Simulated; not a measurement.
## CdO monolayer: optical mode 1 A2'' against strain, fitted and tested on a withheld row

System: CdO monolayer, 1 Cd and 1 O in the cell.

Method: DFT LDA, scalar-relativistic, plane waves, PAW; PAW set soft_1. Settings shared by all rows: cutoff 420 eV, 9×9×1 k-mesh. The width is clamped, so the contraction across the strain that a free sheet shows is left out. These are harmonic frequencies at zero temperature: anharmonic shifts, linewidths and thermal expansion are left out. The starting cell was built on a prototype and not taken from a measurement. The PAW files were made for PBE; the program adapts parts of them to the functional of the run, but their partial waves stay those of PBE, an approximation that was not tested in this session. Only the zone centre was solved, so an instability at another wavevector cannot show here. In a sheet the LO-TO splitting vanishes at the zone centre, so no such term is missing here.

Optical modes are counted from below at rest and tracked from member to member by their patterns, and modes that stay within 0.3 cm⁻¹ of each other stand once; the cell is clamped and the atoms are relaxed.

The table, with one value held back:

| strain (%) | optical mode 1 A2'' (cm⁻¹) |
| --- | --- |
| -3 | 161.36 |
| -2 | 170.29 |
| -1 | 178.32 |
| 0 | ? |
| 1 | 192.00 |
| 2 | 197.80 |
| 3 | 202.98 |
| 4 | 207.57 |
| 5 | 211.63 |

What optical mode 1 A2'' should the row at strain = 0 % hold? Fit a suitable law to the other rows.

**Law.** A mode that keeps its pattern shifts smoothly with strain, linearly at first; a cubic holds the slope and its change. In symbols, ω = c0 + c1 x + c2 x² + c3 x³, x in %, with optical mode 1 A2'' in cm⁻¹.

**Fit.** Least squares on 8 rows gives c0 = 185.541, c1 = 6.8427, c2 = -0.37471 and c3 = 0.010023.

| strain (%) | computed | fit | computed − fit |
| --- | --- | --- | --- |
| -3 | 161.36 | 161.370 | -0.010 |
| -2 | 170.29 | 170.277 | 0.013 |
| -1 | 178.32 | 178.314 | 0.006 |
| 1 | 192.00 | 192.019 | -0.019 |
| 2 | 197.80 | 197.808 | -0.008 |
| 3 | 202.98 | 202.967 | 0.013 |
| 4 | 207.57 | 207.558 | 0.012 |
| 5 | 211.63 | 211.640 | -0.010 |

At zero strain the mode shifts by 6.84 cm⁻¹, or 3.69 %, for each percent of strain.

**Prediction.** At strain = 0 % the law predicts 185.541 cm⁻¹. The computed value is 185.53 cm⁻¹, 0.011 below the prediction (under 0.1 % of it). The row lies between fitted rows, so this is an interpolation. The miss is about equal to the rms residual of the fit, 0.012.

Measured cost of this study's runs, whether or not they are used above (LDA, CdO, 2 atoms, k-mesh 9×9×1, cutoff 420 eV), all on 4 threads of Arm Neoverse V1, shared host:

| run | runs | wall time |
| --- | --- | --- |
| cell relaxation | 2 | 3.9 to 12 s each |
| DFPT phonons | 9 | 16 to 23 s each |
| relaxation of atoms | 8 | 11 to 13 s each |

[Hosts, paths, dates, database ids (printed as entryN), source tags and the programs' standing remarks are cut or masked in the printed files.]
